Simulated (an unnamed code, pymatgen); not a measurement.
**Simulating diffraction from ZnMo**

Wanted: positions, intensities and indices of the lines of ZnMo. The structure is made up (other elements in a known structure type) and was relaxed with DFT (PBE) in that symmetry; it need not be stable.

Library: pymatgen 2026.9.24; kinematic powder X-ray diffraction, neutral independent atoms without anomalous dispersion, Lorentz-polarisation factor of an unpolarised beam without monochromator.

## Run 1: Cu Kα (mean) X-rays, λ = 1.54184 Å

Contents of run.py:

```python
from pymatgen.analysis.diffraction.xrd import XRDCalculator
from pymatgen.core import Lattice, Structure

s = Structure.from_spacegroup(
    "P4/nmm", Lattice.tetragonal(2.64763, 8.61858),
    ["Mo", "Zn"],
    [[0.5, 0, 0.36456],
     [0.5, 0, 0.88061]], tol=1e-3)
print(s.composition.formula, "|", len(s), "sites | density %.3f g/cm^3" % s.density)
calc = XRDCalculator(wavelength="CuKa", debye_waller_factors={"Mo": 0.57, "Zn": 0.74})
pat = calc.get_pattern(s, two_theta_range=(0, 120))
print("two_theta,d_spacing,intensity,reflections")
for tt, d, i, hkls in zip(pat.x, pat.d_hkls, pat.y, pat.hkls):
    if i < 1:
        continue
    print(f"{tt:.3f},{d:.4f},{i:.2f}," + " ".join("(" + " ".join(map(str, h["hkl"])) + ")x%d" % h["multiplicity"] for h in hkls))
```

```console
$ python run.py
```

```text
Zn2 Mo2 | 4 sites | density 8.869 g/cm^3
two_theta,d_spacing,intensity,reflections
10.264,8.6186,4.43,(0 0 1)x2
31.132,2.8729,2.46,(0 0 3)x2
35.469,2.5309,3.18,(1 0 1)x8
39.966,2.2559,100.00,(1 0 2)x8
41.930,2.1546,20.82,(0 0 4)x2
48.634,1.8722,27.32,(1 1 0)x4
58.879,1.5685,1.44,(1 1 3)x8
64.508,1.4446,1.77,(1 0 5)x8
66.119,1.4132,18.60,(1 1 4)x8
71.232,1.3238,7.64,(2 0 0)x4
75.264,1.2626,11.45,(1 0 6)x8
84.942,1.1417,17.83,(2 1 2)x16
86.232,1.1279,8.26,(2 0 4)x8
91.383,1.0773,1.55,(0 0 8)x2
104.352,0.9760,1.31,(2 1 5)x16
110.886,0.9361,2.97,(2 2 0)x4
111.301,0.9338,4.83,(1 1 8)x8
115.081,0.9137,10.55,(2 1 6)x16
117.758,0.9005,1.13,(1 0 9)x8
```

It took 1.4 s on 4 threads of AMD EPYC 7B13 (Zen 3), with other jobs on the host, peak memory 0.14 GiB.

19 lines are printed; the strongest is 102 at 39.97° (d = 2.256 Å).

## Run 2: Cu Kα (mean) X-rays, λ = 1.54184 Å

File sample.cif:

```cif
data_sample
_cell_length_a 2.64764
_cell_length_b 2.64763
_cell_length_c 8.61860
_cell_angle_alpha 90.0000
_cell_angle_beta 89.7135
_cell_angle_gamma 90.0000
_space_group_name_H-M_alt 'P 1'
_space_group_IT_number 1
loop_
_space_group_symop_operation_xyz
  'x,y,z'
loop_
_atom_site_label
_atom_site_type_symbol
_atom_site_fract_x
_atom_site_fract_y
_atom_site_fract_z
_atom_site_occupancy
  Mo1 Mo 0.500000 0.000000 0.36456 1
  Mo2 Mo 0.000000 0.500000 0.63544 1
  Zn1 Zn 0.500000 0.000000 0.88061 1
  Zn2 Zn 0.000000 0.500000 0.11939 1
```

Changes to run.py:

```diff
@@ -2 +2 @@
-from pymatgen.core import Lattice, Structure
+from pymatgen.core import Structure
@@ -4,5 +4 @@
-s = Structure.from_spacegroup(
-    "P4/nmm", Lattice.tetragonal(2.64763, 8.61858),
-    ["Mo", "Zn"],
-    [[0.5, 0, 0.36456],
-     [0.5, 0, 0.88061]], tol=1e-3)
+s = Structure.from_file("sample.cif")
```

```console
$ python run.py
```

```text
Zn2 Mo2 | 4 sites | density 8.869 g/cm^3
two_theta,d_spacing,intensity,reflections
10.264,8.6185,8.87,(0 0 1)x2
31.132,2.8728,4.92,(0 0 3)x2
35.417,2.5344,1.60,(1 0 1)x2
35.469,2.5309,3.18,(0 1 1)x4
35.520,2.5273,1.58,(1 0 -1)x2
39.873,2.2609,50.35,(1 0 2)x2
39.966,2.2559,100.00,(0 1 2)x4
40.059,2.2508,49.65,(1 0 -2)x2
41.930,2.1546,41.64,(0 0 4)x2
48.634,1.8721,54.63,(1 1 0)x4
58.774,1.5710,1.45,(1 1 3)x4
58.984,1.5660,1.43,(1 1 -3)x4
64.509,1.4445,1.77,(0 1 5)x4
65.989,1.4157,18.73,(1 1 4)x4
66.250,1.4107,18.48,(1 1 -4)x4
71.232,1.3238,7.64,(0 2 0)x2
71.232,1.3238,7.63,(2 0 0)x2
75.080,1.2652,5.77,(1 0 6)x2
75.265,1.2626,11.45,(0 1 6)x4
75.450,1.2599,5.68,(1 0 -6)x2
84.823,1.1430,8.95,(2 1 2)x4
84.882,1.1424,8.93,(1 2 2)x4
85.002,1.1411,8.90,(1 2 -2)x4
85.062,1.1404,8.88,(2 1 -2)x4
85.994,1.1304,4.16,(2 0 4)x2
86.233,1.1279,8.26,(0 2 4)x4
86.473,1.1254,4.10,(2 0 -4)x2
91.384,1.0773,3.09,(0 0 8)x2
110.887,0.9361,5.94,(2 2 0)x4
111.046,0.9352,4.83,(1 1 8)x4
111.559,0.9323,4.82,(1 1 -8)x4
114.687,0.9157,5.28,(2 1 6)x4
[... 4 lines left out ...]
```

Time and hardware: 1.4 s on 4 threads of AMD EPYC 7B13 (Zen 3), on a shared host, peak memory 0.14 GiB.

36 lines are printed; the strongest is 012 at 39.97° (d = 2.256 Å), with strain component xz (engineering shear), fractional coordinates held, strain = 0.005.

## Run 3: Cu Kα (mean) X-rays, λ = 1.54184 Å

Changes to sample.cif:

```diff
@@ -2 +2 @@
-_cell_length_a 2.64764
+_cell_length_a 2.64766
@@ -4 +4 @@
-_cell_length_c 8.61860
+_cell_length_c 8.61869
@@ -6 +6 @@
-_cell_angle_beta 89.7135
+_cell_angle_beta 89.4270
```

```console
$ python run.py
```

```text
Zn2 Mo2 | 4 sites | density 8.870 g/cm^3
two_theta,d_spacing,intensity,reflections
10.264,8.6183,8.87,(0 0 1)x2
31.133,2.8728,4.92,(0 0 3)x2
35.367,2.5379,1.60,(1 0 1)x2
35.469,2.5309,3.18,(0 1 1)x4
35.573,2.5237,1.58,(1 0 -1)x2
39.781,2.2659,50.71,(1 0 2)x2
39.966,2.2558,100.00,(0 1 2)x4
40.153,2.2458,49.30,(1 0 -2)x2
41.931,2.1546,41.64,(0 0 4)x2
48.635,1.8721,54.63,(1 1 0)x4
58.671,1.5736,1.45,(1 1 3)x4
59.089,1.5634,1.42,(1 1 -3)x4
64.510,1.4445,1.77,(0 1 5)x4
65.860,1.4181,18.85,(1 1 4)x4
66.382,1.4082,18.36,(1 1 -4)x4
71.232,1.3238,7.64,(0 2 0)x2
71.235,1.3238,7.63,(2 0 0)x2
74.897,1.2679,5.82,(1 0 6)x2
75.267,1.2625,11.45,(0 1 6)x4
75.638,1.2573,5.64,(1 0 -6)x2
84.705,1.1443,8.98,(2 1 2)x4
84.823,1.1430,8.95,(1 2 2)x4
85.062,1.1404,8.88,(1 2 -2)x4
85.185,1.1391,8.85,(2 1 -2)x4
85.758,1.1330,4.19,(2 0 4)x2
86.233,1.1279,8.26,(0 2 4)x4
86.715,1.1229,4.07,(2 0 -4)x2
91.387,1.0773,3.09,(0 0 8)x2
110.794,0.9366,4.83,(1 1 8)x4
110.889,0.9361,5.94,(2 2 0)x4
111.820,0.9309,4.82,(1 1 -8)x4
114.298,0.9177,5.27,(2 1 6)x4
[... 4 lines left out ...]
```

It took 1.3 s on 4 threads of AMD EPYC 7B13 (Zen 3), on a shared host, peak memory 0.14 GiB.

36 lines are printed; the strongest is 012 at 39.97° (d = 2.256 Å), with strain component xz (engineering shear), fractional coordinates held, strain = 0.01.

## Run 4: Cu Kα (mean) X-rays, λ = 1.54184 Å

Changes to sample.cif:

```diff
@@ -2 +2 @@
-_cell_length_a 2.64766
+_cell_length_a 2.64776
@@ -4 +4 @@
-_cell_length_c 8.61869
+_cell_length_c 8.61901
@@ -6 +6 @@
-_cell_angle_beta 89.4270
+_cell_angle_beta 88.8541
```

```console
$ python run.py
```

```text
Zn2 Mo2 | 4 sites | density 8.870 g/cm^3
two_theta,d_spacing,intensity,reflections
10.265,8.6173,8.87,(0 0 1)x2
31.137,2.8724,4.92,(0 0 3)x2
35.268,2.5448,1.62,(1 0 1)x2
35.469,2.5309,3.18,(0 1 1)x4
35.679,2.5164,1.56,(1 0 -1)x2
39.599,2.2759,51.42,(1 0 2)x2
39.968,2.2558,100.00,(0 1 2)x4
40.342,2.2357,48.61,(1 0 -2)x2
41.936,2.1543,41.63,(0 0 4)x2
48.638,1.8720,54.63,(1 1 0)x4
58.466,1.5786,1.47,(1 1 3)x4
59.302,1.5583,1.41,(1 1 -3)x4
64.516,1.4444,1.77,(0 1 5)x4
65.604,1.4231,19.10,(1 1 4)x4
66.648,1.4033,18.11,(1 1 -4)x4
71.232,1.3238,7.64,(0 2 0)x2
71.244,1.3236,7.63,(2 0 0)x2
74.536,1.2731,5.91,(1 0 6)x2
75.275,1.2624,11.45,(0 1 6)x4
76.017,1.2519,5.55,(1 0 -6)x2
84.475,1.1469,9.05,(2 1 2)x4
84.706,1.1443,8.98,(1 2 2)x4
85.185,1.1391,8.85,(1 2 -2)x4
85.291,1.1380,4.25,(2 0 4)x2
85.434,1.1364,8.78,(2 1 -2)x4
86.237,1.1279,8.26,(0 2 4)x4
87.205,1.1178,4.02,(2 0 -4)x2
91.401,1.0772,3.09,(0 0 8)x2
110.301,0.9394,4.84,(1 1 8)x4
110.899,0.9360,5.94,(2 2 0)x4
112.352,0.9280,4.82,(1 1 -8)x4
113.532,0.9217,5.27,(2 1 6)x4
[... 4 lines left out ...]
```

It took 1.4 s on 4 threads of AMD EPYC 7B13 (Zen 3), on a shared host, peak memory 0.14 GiB.

36 lines are printed; the strongest is 012 at 39.97° (d = 2.256 Å), with strain component xz (engineering shear), fractional coordinates held, strain = 0.02.

## Run 5: Cu Kα (mean) X-rays, λ = 1.54184 Å

Changes to run.py:

```diff
@@ -2 +2 @@
-from pymatgen.core import Structure
+from pymatgen.core import Lattice, Structure
@@ -4 +4,5 @@
-s = Structure.from_file("sample.cif")
+s = Structure.from_spacegroup(
+    "P4/nmm", Lattice.tetragonal(2.62115, 8.53239),
+    ["Mo", "Zn"],
+    [[0.5, 0, 0.36456],
+     [0.5, 0, 0.88061]], tol=1e-3)
```

```console
$ python run.py
```

```text
Zn2 Mo2 | 4 sites | density 9.141 g/cm^3
two_theta,d_spacing,intensity,reflections
10.368,8.5324,4.48,(0 0 1)x2
31.454,2.8441,2.47,(0 0 3)x2
35.839,2.5056,3.18,(1 0 1)x8
40.387,2.2333,100.00,(1 0 2)x8
42.373,2.1331,20.80,(0 0 4)x2
49.157,1.8534,27.23,(1 1 0)x4
59.533,1.5528,1.44,(1 1 3)x8
65.240,1.4301,1.77,(1 0 5)x8
66.874,1.3991,18.49,(1 1 4)x8
72.063,1.3106,7.59,(2 0 0)x4
76.160,1.2500,11.40,(1 0 6)x8
86.006,1.1303,17.82,(2 1 2)x16
87.321,1.1167,8.27,(2 0 4)x8
92.575,1.0665,1.55,(0 0 8)x2
105.856,0.9662,1.35,(2 1 5)x16
112.585,0.9267,3.05,(2 2 0)x4
113.013,0.9244,4.97,(1 1 8)x8
116.924,0.9045,10.93,(2 1 6)x16
119.703,0.8915,1.18,(1 0 9)x8
```

Time and hardware: 1.3 s on 4 threads of AMD EPYC 7B13 (Zen 3) (shared host), peak memory 0.14 GiB.

19 lines are printed; the strongest is 102 at 40.39° (d = 2.233 Å), with all axes scaled by 0.99.

**Reading.** The cell of run 1 is tetragonal, P4/nmm. In the true structure no condition holds for general hkl: the lattice is primitive. Further conditions: hk0: h+k=2n (conditions on zones mark glide planes, those on rows screw axes). Absences alone leave P4/n and P4/nmm; intensities must choose among them.

[Logs are printed without paths, hosts, clocks, repeated set-up lines and the standing remarks that a program may print on its own settings, such as how far it seeks lower states.]

[A formula made up here can match a known compound.]
